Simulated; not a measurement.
# Simulated STM of H-type CrOS, 2 layers, 3R stacking

Aim: Tersoff-Hamann images and vacuum spectra of H-type CrOS, 2 layers, 3R stacking.

Calculated with an electronic-structure code; plane-wave DFT, r2SCAN-D4, built-in PAW, in the first sound run; inputs show where later runs differ.

Report form: the programs' logs are mostly left out.

## Step 1: Set-up

The cell holds 6 atoms: 2 S, 2 Cr and 2 O. Its edges and angles: a = 2.842 Å, b = 2.842 Å, c = 47.570 Å, α = 90.0°, β = 90.0°, γ = 120.0°. Vacuum lies along c.

## Step 2: Relaxation

The starting cell is a guess, so the in-plane lattice and the atoms are relaxed first, with the slab cut off from its images along the normal.

input.yaml reads:

```yaml
crystal:
  lattice:
    - [2.841782, 0.0, 0.0]
    - [-1.420891, 2.461055404, 0.0]
    - [0.0, 0.0, 47.5698911335]
  atoms:
    - { symbol: S, position: [0.3333333333, 0.6666666667, 0.4130764131] }
    - { symbol: Cr, position: [0.0, 0.0, 0.4475874429] }
    - { symbol: O, position: [0.3333333333, 0.6666666667, 0.4689929919] }
    - { symbol: S, position: [0.6666666667, 0.3333333333, 0.5310070081] }
    - { symbol: Cr, position: [0.3333333333, 0.6666666667, 0.5655180378] }
    - { symbol: O, position: [0.6666666667, 0.3333333333, 0.5869235869] }
  periodic: [true, true, false]
kpoints:
  mp_grid: { grid: [11, 11, 1] }
hamiltonian:
  xc: r2scan
  dispersion: d4
scf:
  occupations: { method: fermi_dirac, width: 0.05 }
  convergence: { dr2_threshold: 1.0e-09 }
relax:
  f_tol: 0.015
  max_steps: 90
  cell: {}
output:
  write_potential: true
  write_density: true
  volumetric_format: npy
```

Command:

```
dft run input.yaml --threads 2 --pin off --max-ram 3072MiB --backend cpu --events-out ev --progress --plain --runs-dir out
```

Run time: 71 s. Hardware: 2 threads of AMD EPYC 9R45, shared host; peak memory 1.4 GiB.

This run has no spin polarisation, although Cr can carry a moment.

The steps of the relaxation:

| step | energy less that of the first step (eV) | largest force component (eV/Å) | volume (Å³) |
| --- | --- | --- | --- |
| 1 | 0.0000 | 1.7998 | 332.69 |
| 2 | -0.1553 | 0.8624 | 328.46 |
| 3 | -0.1802 | 0.3448 | 325.68 |
| 4 | -0.1884 | 0.0317 | 326.22 |
| 5 | -0.1889 | 0.0181 | 326.43 |
| 6 | -0.1888 | 0.0429 | 326.43 |
| 7 | -0.1889 | 0.0007 | 326.45 |
| 8* | -0.1881 | 0.0007 | 326.45 |

Relaxation steps marked * repeat the geometry before them on a plane-wave basis chosen anew for their cell, so energy and pressure can jump there. Relaxation step 6 was tried and not accepted.

Forces are held to the 6 operations that the run works with; a distortion that breaks them can't arise in this run.

| cell as run | before | after | change |
| --- | --- | --- | --- |
| a (Å) | 2.842 | 2.815 | -0.9 % |
| b (Å) | 2.842 | 2.815 | -0.9 % |

The atoms that moved most (Å, along periodic axes as changes of fractional coordinates times the final cell, across vacuum about the mean position):

| atom | dx | dy | dz | length |
| --- | --- | --- | --- | --- |
| S1 | 0.000 | 0.000 | 0.149 | 0.149 |
| Cr5 | 0.000 | 0.000 | -0.136 | 0.136 |
| O6 | 0.000 | 0.000 | -0.109 | 0.109 |
| O3 | 0.000 | 0.000 | 0.091 | 0.091 |
| Cr2 | 0.000 | 0.000 | 0.048 | 0.048 |
| S4 | 0.000 | 0.000 | -0.044 | 0.044 |

The relaxed structure:

```xyz
6
Lattice="2.8150 0.0000 0.0000 -1.4075 2.4379 0.0000 0.0000 0.0000 47.5699" Properties=species:S:1:pos:R:3
S     0.0000    1.6252   19.7989
Cr    0.0000    0.0000   21.3401
O     0.0000    1.6252   22.4013
S     1.4075    0.8126   25.2158
Cr    0.0000    1.6252   26.7660
O     1.4075    0.8126   27.8109
```

Numbers from this step:

```
energy at zero smearing : -9715.9857 eV
```

The lattice constant a goes from 2.842 to 2.815 Å.

## Step 3: Band densities for the images

This step: plane-wave DFT, r2SCAN-D4, built-in PAW; Tersoff-Hamann images.

In the Tersoff-Hamann model the current follows the density of the states between the Fermi level and the bias, at the tip's place. That density is a faint tail, so the mesh is dense, empty bands are added and converged tightly, and narrow windows give the spectrum.

The cell differs from the one that the last finished run ended in (c 47.570 → 25.012 Å).

input.yaml reads:

```yaml
crystal:
  lattice:
    - [2.8149942965, 0.0, 0.0]
    - [-1.4074971482, 2.4378565723, 0.0]
    - [0.0, 0.0, 25.0119665877]
  atoms:
    - { symbol: S, position: [0.3333333333, 0.6666666667, 0.3398373323] }
    - { symbol: Cr, position: [0.0, 0.0, 0.4014565917] }
    - { symbol: O, position: [0.3333333333, 0.6666666667, 0.4438818302] }
    - { symbol: S, position: [0.6666666667, 0.3333333333, 0.5564102201] }
    - { symbol: Cr, position: [0.3333333333, 0.6666666667, 0.6183889473] }
    - { symbol: O, position: [0.6666666667, 0.3333333333, 0.6601626677] }
kpoints:
  mp_grid: { grid: [24, 24, 1] }
hamiltonian:
  xc: r2scan
  dispersion: d4
scf:
  occupations: { method: fermi_dirac, width: 0.05 }
  convergence: { dr2_threshold: 1.0e-09 }
  n_extra_bands: 13
efield:
  axis: 3
  dipole_correction: true
  ramp_position: 0.97
  ramp_width: 0.06
output:
  band_densities:
    - { e_range: [-1.2, 0] }
    - { e_range: [-2.0, 0] }
    - { e_range: [-2.8, 0] }
    - { e_range: [0, 1.2] }
    - { e_range: [0, 2.0] }
    - { e_range: [0, 2.8] }
    - { e_range: [-3.0, -2.8] }
    - { e_range: [-2.8, -2.6] }
    - { e_range: [-2.6, -2.4] }
    - { e_range: [-2.4, -2.2] }
    - { e_range: [-2.2, -2.0] }
    - { e_range: [-2.0, -1.8] }
    - { e_range: [-1.8, -1.6] }
    - { e_range: [-1.6, -1.4] }
    - { e_range: [-1.4, -1.2] }
    - { e_range: [-1.2, -1.0] }
    - { e_range: [-1.0, -0.8] }
    - { e_range: [-0.8, -0.6] }
    - { e_range: [-0.6, -0.4] }
    - { e_range: [-0.4, -0.2] }
    - { e_range: [-0.2, 0.0] }
    - { e_range: [0.0, 0.2] }
    - { e_range: [0.2, 0.4] }
    - { e_range: [0.4, 0.6] }
    - { e_range: [0.6, 0.8] }
    - { e_range: [0.8, 1.0] }
    - { e_range: [1.0, 1.2] }
    - { e_range: [1.2, 1.4] }
    - { e_range: [1.4, 1.6] }
    - { e_range: [1.6, 1.8] }
    - { e_range: [1.8, 2.0] }
    - { e_range: [2.0, 2.2] }
    - { e_range: [2.2, 2.4] }
    - { e_range: [2.4, 2.6] }
    - { e_range: [2.6, 2.8] }
    - { e_range: [2.8, 3.0] }
  band_residual_tolerance: 0.0001
  dos: { projected: true, e_range: [-5, 4] }
  write_potential: true
  write_density: true
  volumetric_format: npy
```

Elapsed: 28 s, on 2 threads; peak memory 1.2 GiB; 55 s of CPU time.

This step gave:

```yaml
energy_at_zero_smearing: -9715.9869 eV
work_function_upper_face: 7.252 eV
work_function_lower_face: 4.433 eV
dipole_along_the_normal: -0.1069 e·Å
decay_constant_at_minus_1p2_v: 1.517 Å⁻¹
decay_constant_at_minus_2_v: 1.517 Å⁻¹
decay_constant_at_minus_2p8_v: 1.587 Å⁻¹
decay_constant_at_plus_1p2_v: 1.432 Å⁻¹
decay_constant_at_plus_2_v: 1.321 Å⁻¹
decay_constant_at_plus_2p8_v: 1.345 Å⁻¹
step_between_the_vacuum_levels: 2.820 eV
```

Tip height over the top atom over a1 and a2. Constant current at the density 3.228e-07 e/Å^3, sample bias +1.2 V.

Values in Å, 12 rows by 16 columns, each cell a mean:
```
3.990 3.990 3.991 3.992 3.993 3.994 3.995 3.995 3.995 3.995 3.994 3.993 3.992 3.991 3.990 3.990
3.992 3.991 3.989 3.988 3.986 3.985 3.985 3.985 3.985 3.986 3.988 3.989 3.991 3.992 3.993 3.993
3.995 3.992 3.988 3.984 3.980 3.979 3.978 3.979 3.981 3.984 3.988 3.992 3.995 3.997 3.998 3.997
3.998 3.993 3.986 3.981 3.977 3.975 3.975 3.978 3.983 3.989 3.995 4.000 4.004 4.006 4.005 4.003
4.000 3.994 3.986 3.980 3.976 3.976 3.978 3.984 3.991 3.998 4.005 4.010 4.014 4.014 4.012 4.007
4.001 3.994 3.986 3.981 3.979 3.981 3.987 3.993 4.002 4.009 4.017 4.021 4.023 4.021 4.016 4.010
4.001 3.994 3.986 3.984 3.984 3.988 3.996 4.003 4.013 4.020 4.026 4.028 4.028 4.024 4.018 4.010
3.999 3.993 3.988 3.988 3.991 3.997 4.005 4.013 4.022 4.027 4.031 4.031 4.028 4.024 4.016 4.008
3.996 3.992 3.990 3.991 3.996 4.003 4.012 4.018 4.026 4.029 4.030 4.029 4.025 4.019 4.011 4.004
3.993 3.991 3.992 3.994 4.000 4.006 4.014 4.019 4.023 4.025 4.025 4.022 4.017 4.012 4.004 3.998
3.990 3.990 3.992 3.995 4.001 4.005 4.011 4.014 4.017 4.017 4.015 4.012 4.007 4.003 3.997 3.994
3.990 3.990 3.992 3.995 3.998 4.001 4.003 4.005 4.006 4.005 4.003 4.001 3.998 3.995 3.992 3.990
```
Columns: a1 from 0 to 0.958; rows upwards: a2 from 0 to 0.958.

Tip height over the top atom over a1 and a2. Constant current at the density 1.851e-06 e/Å^3, sample bias +2 V.

Ten even steps from '0' (3.991 Å) to '9' (4.012 Å):
```
222233333333333333332222
222222222222222222222222
222222222111122222222233
332221111111111122233333
332211100000011122333333
332211000000011223344444
332210000000012233444444
432210000000122344555554
432110000001123455666655
432110000011234566777665
432110000112345677777765
432110001123456788888765
432211112234567889988765
432211122345678999998765
432211223456789999998765
432222234567889999988765
332222334567899999987654
332223345677899999877654
332233445677889988776544
322233445677888887765443
222233445667777776654433
222333445566666665544333
222333444555555554443332
222233334444444443333222
```
Columns: a1 from 0 to 0.958; rows upwards: a2 from 0 to 0.958.

Tip height over the top atom over a1 and a2. Constant current at the density 3.875e-07 e/Å^3, sample bias -1.2 V.

Values in Å, 12 rows by 16 columns, each cell a mean:
```
3.997 3.996 3.994 3.993 3.991 3.989 3.988 3.988 3.988 3.989 3.990 3.991 3.994 3.995 3.996 3.997
3.996 3.994 3.988 3.984 3.978 3.975 3.972 3.972 3.974 3.977 3.982 3.987 3.992 3.996 3.998 3.999
3.997 3.991 3.982 3.974 3.966 3.961 3.960 3.961 3.967 3.974 3.983 3.990 3.998 4.001 4.003 4.002
3.997 3.988 3.976 3.967 3.958 3.955 3.956 3.960 3.970 3.980 3.992 4.000 4.008 4.011 4.010 4.006
3.998 3.987 3.973 3.964 3.957 3.956 3.961 3.969 3.983 3.994 4.006 4.014 4.020 4.020 4.016 4.009
3.998 3.987 3.973 3.966 3.963 3.966 3.975 3.985 3.999 4.010 4.022 4.027 4.030 4.028 4.021 4.012
3.998 3.987 3.977 3.973 3.974 3.980 3.991 4.002 4.016 4.025 4.034 4.037 4.036 4.032 4.022 4.012
3.998 3.989 3.983 3.982 3.987 3.994 4.006 4.016 4.028 4.035 4.040 4.040 4.037 4.031 4.020 4.010
3.997 3.992 3.990 3.992 3.998 4.006 4.016 4.025 4.033 4.038 4.039 4.038 4.032 4.026 4.015 4.007
3.997 3.995 3.995 3.998 4.005 4.011 4.019 4.026 4.030 4.032 4.032 4.029 4.024 4.017 4.009 4.003
3.997 3.996 3.998 4.001 4.006 4.010 4.015 4.018 4.021 4.021 4.019 4.017 4.012 4.008 4.003 3.999
3.997 3.997 3.998 3.999 4.001 4.002 4.004 4.005 4.005 4.005 4.004 4.003 4.001 3.999 3.998 3.997
```
Columns: a1 from 0 to 0.958; rows upwards: a2 from 0 to 0.958.

Tip height over the top atom over a1 and a2. Constant current at the density 6.882e-05 e/Å^3, sample bias -2.8 V.

Values in Å, 12 rows by 16 columns, each cell a mean:
```
2.37 2.38 2.39 2.41 2.43 2.44 2.46 2.46 2.46 2.45 2.44 2.42 2.40 2.39 2.37 2.37
2.40 2.39 2.38 2.37 2.37 2.37 2.37 2.37 2.37 2.37 2.37 2.38 2.39 2.40 2.40 2.40
2.44 2.41 2.38 2.34 2.30 2.28 2.27 2.28 2.31 2.34 2.38 2.41 2.44 2.46 2.46 2.46
2.48 2.44 2.37 2.32 2.25 2.22 2.23 2.27 2.34 2.39 2.45 2.49 2.52 2.53 2.53 2.51
2.50 2.45 2.37 2.31 2.24 2.24 2.28 2.35 2.43 2.49 2.54 2.57 2.59 2.59 2.57 2.55
2.51 2.46 2.38 2.32 2.28 2.31 2.38 2.45 2.52 2.57 2.61 2.63 2.63 2.63 2.60 2.57
2.51 2.45 2.38 2.34 2.35 2.39 2.47 2.53 2.59 2.62 2.65 2.66 2.66 2.65 2.61 2.57
2.49 2.43 2.38 2.37 2.41 2.47 2.53 2.58 2.63 2.66 2.67 2.68 2.66 2.64 2.60 2.55
2.45 2.41 2.39 2.40 2.46 2.51 2.57 2.61 2.65 2.67 2.67 2.67 2.64 2.62 2.57 2.52
2.41 2.39 2.39 2.43 2.49 2.53 2.58 2.61 2.64 2.65 2.65 2.63 2.60 2.57 2.52 2.47
2.38 2.37 2.40 2.44 2.49 2.53 2.57 2.59 2.61 2.61 2.60 2.58 2.54 2.51 2.45 2.41
2.36 2.37 2.40 2.43 2.47 2.50 2.53 2.54 2.55 2.54 2.52 2.50 2.47 2.43 2.40 2.37
```
Columns: a1 from 0 to 0.958; rows upwards: a2 from 0 to 0.958.

Density over a1 and a2. Constant height 4 Å over the top atom, sample bias -1.2 V.

Values in units of 1e-7 e/Å³, 12 rows by 16 columns, each cell a mean:
```
3.8 3.8 3.8 3.8 3.8 3.8 3.7 3.7 3.7 3.7 3.8 3.8 3.8 3.8 3.8 3.8
3.8 3.8 3.7 3.7 3.6 3.6 3.6 3.6 3.6 3.6 3.7 3.7 3.8 3.8 3.9 3.9
3.8 3.8 3.7 3.6 3.5 3.5 3.4 3.5 3.5 3.6 3.7 3.8 3.8 3.9 3.9 3.9
3.8 3.7 3.6 3.5 3.4 3.4 3.4 3.5 3.6 3.7 3.8 3.9 4.0 4.0 4.0 3.9
3.9 3.7 3.6 3.5 3.4 3.4 3.5 3.5 3.7 3.8 4.0 4.0 4.1 4.1 4.1 4.0
3.9 3.7 3.6 3.5 3.5 3.5 3.6 3.7 3.9 4.0 4.1 4.2 4.3 4.2 4.1 4.0
3.9 3.7 3.6 3.6 3.6 3.7 3.8 3.9 4.1 4.2 4.3 4.4 4.3 4.3 4.2 4.0
3.9 3.8 3.7 3.7 3.7 3.8 4.0 4.1 4.2 4.3 4.4 4.4 4.4 4.3 4.1 4.0
3.8 3.8 3.8 3.8 3.9 3.9 4.1 4.2 4.3 4.4 4.4 4.4 4.3 4.2 4.1 4.0
3.8 3.8 3.8 3.9 3.9 4.0 4.1 4.2 4.3 4.3 4.3 4.2 4.2 4.1 4.0 3.9
3.8 3.8 3.9 3.9 3.9 4.0 4.1 4.1 4.1 4.1 4.1 4.1 4.0 4.0 3.9 3.9
3.8 3.8 3.8 3.9 3.9 3.9 3.9 3.9 3.9 3.9 3.9 3.9 3.9 3.9 3.8 3.8
```
Columns: a1 from 0 to 0.958; rows upwards: a2 from 0 to 0.958.

The local density of states 4 A over the top atom by energy, zero at the Fermi level; values in e/(Å³ eV):

| energy (eV) | mean over the cell | over O (atom 6) | over Cr (atom 5) |
| --- | --- | --- | --- |
| -2.90 | 5.2e-8 | 6.3e-8 | 4.5e-8 |
| -2.70 | 3.4e-7 | 5.2e-7 | 2.3e-7 |
| -2.30 | 2.7e-8 | 3.3e-8 | 2.4e-8 |
| -2.10 | 4.7e-9 | 5.0e-9 | 4.5e-9 |
| -1.70 | 3.3e-10 | 4.9e-10 | 2.5e-10 |
| -1.50 | 2.4e-9 | 3.6e-9 | 1.7e-9 |
| -1.30 | 1.1e-9 | 1.3e-9 | 9.1e-10 |
| -0.90 | 1.5e-7 | 2.1e-7 | 9.8e-8 |
| -0.70 | 1.5e-7 | 1.8e-7 | 1.3e-7 |
| -0.50 | 3.5e-7 | 3.9e-7 | 3.3e-7 |
| -0.10 | 5.9e-7 | 6.1e-7 | 5.7e-7 |
| 0.10 | 1.0e-6 | 1.1e-6 | 1.0e-6 |
| 0.50 | 7.9e-9 | 1.2e-8 | 5.3e-9 |
| 0.70 | 1.4e-8 | 2.3e-8 | 9.1e-9 |
| 0.90 | 2.0e-7 | 2.6e-7 | 1.7e-7 |
| 1.30 | 2.4e-7 | 3.1e-7 | 2.0e-7 |
| 1.50 | 3.4e-7 | 3.7e-7 | 3.3e-7 |
| 1.70 | 2.9e-6 | 2.9e-6 | 2.9e-6 |
| 2.10 | 3.2e-6 | 3.3e-6 | 3.0e-6 |
| 2.30 | 1.1e-6 | 1.2e-6 | 1.1e-6 |
| 2.70 | 3.2e-7 | 3.6e-7 | 3.3e-7 |
| 2.90 | 7.2e-7 | 8.8e-7 | 7.5e-7 |

States from -1.2 to 0 eV. Table of planar mean of the window's density by height over the top atom:

| height over the top atom (Å) | planar mean of the window's density (e/Å³) |
| --- | --- |
| 1.50 | 0.00117 |
| 1.75 | 4.9e-4 |
| 2.00 | 2.1e-4 |
| 2.25 | 9.2e-5 |
| 2.50 | 4.1e-5 |
| 2.75 | 1.8e-5 |
| 3.00 | 8.4e-6 |
| 3.25 | 3.8e-6 |
| 3.50 | 1.8e-6 |
| 3.75 | 8.3e-7 |
| 4.00 | 3.9e-7 |
| 4.25 | 1.8e-7 |
| 4.50 | 8.6e-8 |
| 4.75 | 4.1e-8 |
| 5.00 | 1.9e-8 |
| 5.25 | 9.2e-9 |
| 5.50 | 4.4e-9 |
| 5.75 | 2.1e-9 |
| 6.00 | 1.0e-9 |
| 6.25 | 4.9e-10 |
| 6.50 | 2.4e-10 |
| 6.75 | 1.1e-10 |
| 7.00 | 5.6e-11 |

Projected DOS per atom over height of the atomic layer and energy from the Fermi level. Layers: S Cr O S Cr O from below.

Ten even steps from '0' (0.00 states/eV) to '9' (3.21 states/eV), each cell a mean:
```
000000
000000
000572
572120
120162
162041
031160
150180
290020
020000
000000
000010
010072
082000
000010
010331
330533
523110
211100
100101
100138
139113
```
Columns: height of the atomic layer (Å) from 8.5 to 16.5 (not evenly spaced); rows upwards: energy from the Fermi level (eV) from -4.97 to 3.92.

Band density in the ca plane at fractional y = 0.667, with atoms of S and O and Cr within 0.2 Å of it.

Ten steps, logarithmic in the rise over the least value, from '0' (0.0 Å⁻³) to '9' (1.3 Å⁻³), each cell a mean:
```
00000000000000000000220000000011112321111100
00000000000000000000220000000011112321111100
00000000000000000000110000000011112452211000
00000000000000000000001222100001124774321000
00000000000000000000003554200001257997531000
00000000000000000000003555200001258997531000
00000000000000000000001222100001134785321000
00000000000000000000110000000001113552211000
```
Columns run along c (16.0 Å, from fractional 0.10 to 0.74 of the cell), rows up along a (2.8 Å). Atoms in or near the plane, at fractional coordinates: S at (0.34, 0.33), O at (0.44, 0.33), Cr at (0.62, 0.33).

Band density in the ca plane at fractional y = 0.667, with atoms of S and O and Cr within 0.2 Å of it.

Values in Å⁻³, 5 rows by 16 columns, each cell a mean:
```
0.0 0.0 0.0 0.0 0.0 0.0 0.0 0.0 0.1 0.1 0.0 0.0 0.0 0.0 0.0 0.0
0.0 0.0 0.0 0.0 0.0 0.0 0.0 0.0 0.1 0.0 0.0 0.0 0.0 0.0 0.1 0.0
0.0 0.0 0.0 0.0 0.0 0.0 0.0 0.0 0.0 0.1 0.2 0.0 0.0 0.2 0.7 0.1
0.0 0.0 0.0 0.0 0.0 0.0 0.0 0.0 0.0 0.2 0.3 0.0 0.0 0.3 1.0 0.1
0.0 0.0 0.0 0.0 0.0 0.0 0.0 0.0 0.0 0.0 0.0 0.0 0.0 0.0 0.2 0.0
```
Columns run along c (16.0 Å, from fractional 0.05 to 0.69 of the cell), rows up along a (2.8 Å). Atoms in or near the plane, at fractional coordinates: S at (0.34, 0.33), O at (0.44, 0.33), Cr at (0.62, 0.33).

Band density in the ca plane at fractional y = 0.667, with atoms of S and O and Cr within 0.2 Å of it.

Ten steps, logarithmic in the rise over the least value, from '0' (0.0 Å⁻³) to '9' (2.5 Å⁻³), each cell a mean:
```
00000000000000000001112353110001233343322222
00000000000000000001112353210001234343322222
00000000000000000012332332111001233334443211
00000000000000000013332222343200112334676321
00000000000000000111121003666310001246898521
00000000000000000111121003666310001246998521
00000000000000000023332212344200112235786321
00000000000000000012332332111001223334443211
```
Columns run along c (16.0 Å, from fractional 0.05 to 0.69 of the cell), rows up along a (2.8 Å). Atoms in or near the plane, at fractional coordinates: S at (0.34, 0.33), O at (0.44, 0.33), Cr at (0.62, 0.33).

By hand: a state at energy E under a flat barrier decays with κ = 0.512 √(barrier in eV) Å⁻¹. For the window at +1.2 V the mean barrier is 7.25 − (+0.60) = 6.65 eV, so κ = 1.32 Å⁻¹ for states at the zone centre; the fit gives 1.43 Å⁻¹. It is larger, as for states with momentum along the surface, which decay faster.

Over the biases and setpoints the corrugation runs from 0.020 to 0.47 Å.

## Step 4: Varying the input

A run with a changed input: it repeats the earlier run that gave the images with kpoints.mp_grid.grid from [24, 24, 1] to [6, 6, 1]; its output block differs too.

input.yaml, the sections that differ from step 3:

```yaml
kpoints:
  mp_grid: { grid: [6, 6, 1] }
output:
  band_densities: [{ e_range: [-2.0, 0] }, { e_range: [0, 2.0] }]
  write_potential: true
  write_density: true
  volumetric_format: npy
# crystal, hamiltonian, scf, efield: as in step 3
```

It took 4.7 s on 2 threads; peak memory 0.78 GiB.

| quantity | this run | earlier run | difference |
| --- | --- | --- | --- |
| work function, upper face (eV) | 7.396 | 7.252 | 0.14 |
| work function, lower face (eV) | 4.486 | 4.433 | 0.053 |
| dipole along the normal (e·Å) | -0.1104 | -0.1069 | -0.0034 |
| decay constant at -2 V (Å⁻¹) | 1.533 | 1.517 | 0.016 |
| corrugation at -2 V, setpoint from 2.5 Å (Å) | 0.4149 | 0.4045 | 0.010 |
| decay constant at +2 V (Å⁻¹) | 1.367 | 1.321 | 0.046 |
| corrugation at +2 V, setpoint from 2.5 Å (Å) | 0.2173 | 0.1406 | 0.077 |

What moves beyond 0.01 in its unit (for the dipole 0.5 % and 5e-5 e·Å, for corrugations under 0.1 Å a tenth of their size): work function, upper face (+0.144 eV), corrugation at +2 V, setpoint from 2.5 Å (+0.0767 Å), dipole along the normal (-0.00343 e·Å), work function, lower face (+0.0532 eV) and decay constant at +2 V (+0.046 Å⁻¹), among others.

The change shows in the results, which are not taken further.

[end of part 1 of 2]

[Logs are printed without paths, hosts, clocks, repeated set-up lines and the standing remarks that a program may print on its own settings, such as how far it seeks lower states.]

[Hosts, paths, dates, database ids (printed as entryN), source tags and the programs' standing remarks are cut or masked in the printed files.]
